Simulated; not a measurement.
**Simulated STM of V2NO2 MXene, 2 layers, AA**

What would an STM show on V2NO2 MXene, 2 layers, AA at several biases?

Main program and level: unnamed code; plane-wave DFT, r2SCAN-D4, built-in PAW, in the first sound run; inputs show where later runs differ.

## 1. Set-up

The cell holds 10 atoms: 4 O, 4 V and 2 N. Cell: a = 2.941 Å, b = 2.941 Å, c = 55.043 Å, α = 90.0°, β = 90.0°, γ = 120.0°. Vacuum lies along c.

## 2. Relaxing the slab

The starting cell is a guess, so the in-plane lattice and the atoms are relaxed first, with the slab cut off from its images along the normal.

File input.yaml:

```yaml
crystal:
  lattice:
    - [2.940652, 0.0, 0.0]
    - [-1.470326, 2.5466793357, 0.0]
    - [0.0, 0.0, 55.0434617317]
  atoms:
    - { symbol: O, position: [0.3333333333, 0.6666666667, 0.3906004333] }
    - { symbol: V, position: [0.6666666667, 0.3333333333, 0.4110490472], spin: 2.0 }
    - { symbol: "N", position: [0.0, 0.0, 0.4321288067] }
    - { symbol: V, position: [0.3333333333, 0.6666666667, 0.4532085662], spin: 2.0 }
    - { symbol: O, position: [0.6666666667, 0.3333333333, 0.4736571801] }
    - { symbol: O, position: [0.3333333333, 0.6666666667, 0.5263428199] }
    - { symbol: V, position: [0.6666666667, 0.3333333333, 0.5467914338], spin: 2.0 }
    - { symbol: "N", position: [0.0, 0.0, 0.5678711933] }
    - { symbol: V, position: [0.3333333333, 0.6666666667, 0.5889509528], spin: 2.0 }
    - { symbol: O, position: [0.6666666667, 0.3333333333, 0.6093995667] }
  periodic: [true, true, false]
magnetization:
  spin_polarized: true
kpoints:
  mp_grid: { grid: [11, 11, 1] }
hamiltonian:
  xc: r2scan
  dispersion: d4
scf:
  occupations: { method: fermi_dirac, width: 0.05 }
  convergence: { dr2_threshold: 1.0e-09 }
relax:
  f_tol: 0.015
  max_steps: 90
  cell: {}
output:
  write_potential: true
  write_density: true
  volumetric_format: npy
```

On the command line:

```bash
$ dft run input.yaml --threads 4 --pin off --max-ram 12288MiB --backend cpu --events-out ev --progress --plain --runs-dir out
```

Then come: band densities for the images; varying the input; the same run with other settings. Settings of the main run: cutoff 500 eV, 24×24×1 k-mesh, Fermi-Dirac occupations, smearing width 0.05 eV, collinear spin, surface V2NO2 MXene, 2 layers, AA, biases (-0.8, -2, -3, 0.8, 2, 3) V, heights (3, 4.5) Å, starting moments 0 -1.03 -0 1.03 -0 -0 1.03 -0 -1.03 0 μB.

What does the calculation give for the empty states, sample bias +0.8 V, setpoint the mean density at 3 Å; empty states, sample bias +2 V, setpoint the mean density at 3 Å; and empty states, sample bias +3 V, setpoint the mean density at 4.5 Å?

The bright spots lie over O in the filled states and over O in the empty states, with corrugations from 0.021 to 0.23 Å. Between 3 and 5 Å the density falls as exp(−2κz) with κ from 1.12 to 1.55 Å⁻¹, so the current drops by a factor of 9.4 to 22 per ångström. A spin-polarised tip changes the corrugation; over all biases run the largest change is from 0.16 to 0.14 Å.

- work function: 6.18 eV
- filled states, sample bias -0.8 V, setpoint the mean density at 4.5 Å: corrugation 0.076 Å, highest over O
- filled states, sample bias -2 V, setpoint the mean density at 3 Å: corrugation 0.21 Å, highest over O
- filled states, sample bias -2 V, setpoint the mean density at 4.5 Å: corrugation 0.075 Å, highest over O
- filled states, sample bias -3 V, setpoint the mean density at 3 Å: corrugation 0.17 Å, highest over O
- filled states, sample bias -3 V, setpoint the mean density at 4.5 Å: corrugation 0.048 Å, highest over O
- empty states, sample bias +0.8 V, setpoint the mean density at 3 Å: corrugation 0.23 Å, highest over O
- empty states, sample bias +0.8 V, setpoint the mean density at 4.5 Å: corrugation 0.044 Å, highest over O
- empty states, sample bias +2 V, setpoint the mean density at 3 Å: corrugation 0.16 Å, highest over O
- empty states, sample bias +2 V, setpoint the mean density at 4.5 Å: corrugation 0.033 Å, highest over O
- empty states, sample bias +3 V, setpoint the mean density at 3 Å: corrugation 0.13 Å, highest over O
- empty states, sample bias +3 V, setpoint the mean density at 4.5 Å: corrugation 0.021 Å, highest over O

The Tersoff-Hamann model takes an s-wave tip and leaves out forces between tip and sample. The magnetic order is the one reached from the typed start; other orders were not compared. The MXene's terminations sit over the metal atoms of its far layer; the site over carbon or nitrogen, which some compounds prefer, was not run.

Wall times in the study that this comes from, which may hold more runs than are used here (r2SCAN-D4, spin-polarised, V2NO2, 10 atoms, cutoff 500 eV), all on 4 threads of Arm Neoverse V2, shared host:

| run | k-mesh | wall time |
| --- | --- | --- |
| cell relaxation | 11×11×1 | 4.8 min |
| SCF and DOS | 24×24×1 | 3.8 min |
| SCF (altered settings) | 6×6×1 | 53 s |
| SCF (altered settings) | 24×24×1 | 3 min |

[Logs are printed without paths, hosts, clocks, repeated set-up lines and the standing remarks that a program may print on its own settings, such as how far it seeks lower states.]

[Hosts, paths, dates, database ids (printed as entryN), source tags and the programs' standing remarks are cut or masked in the printed files.]
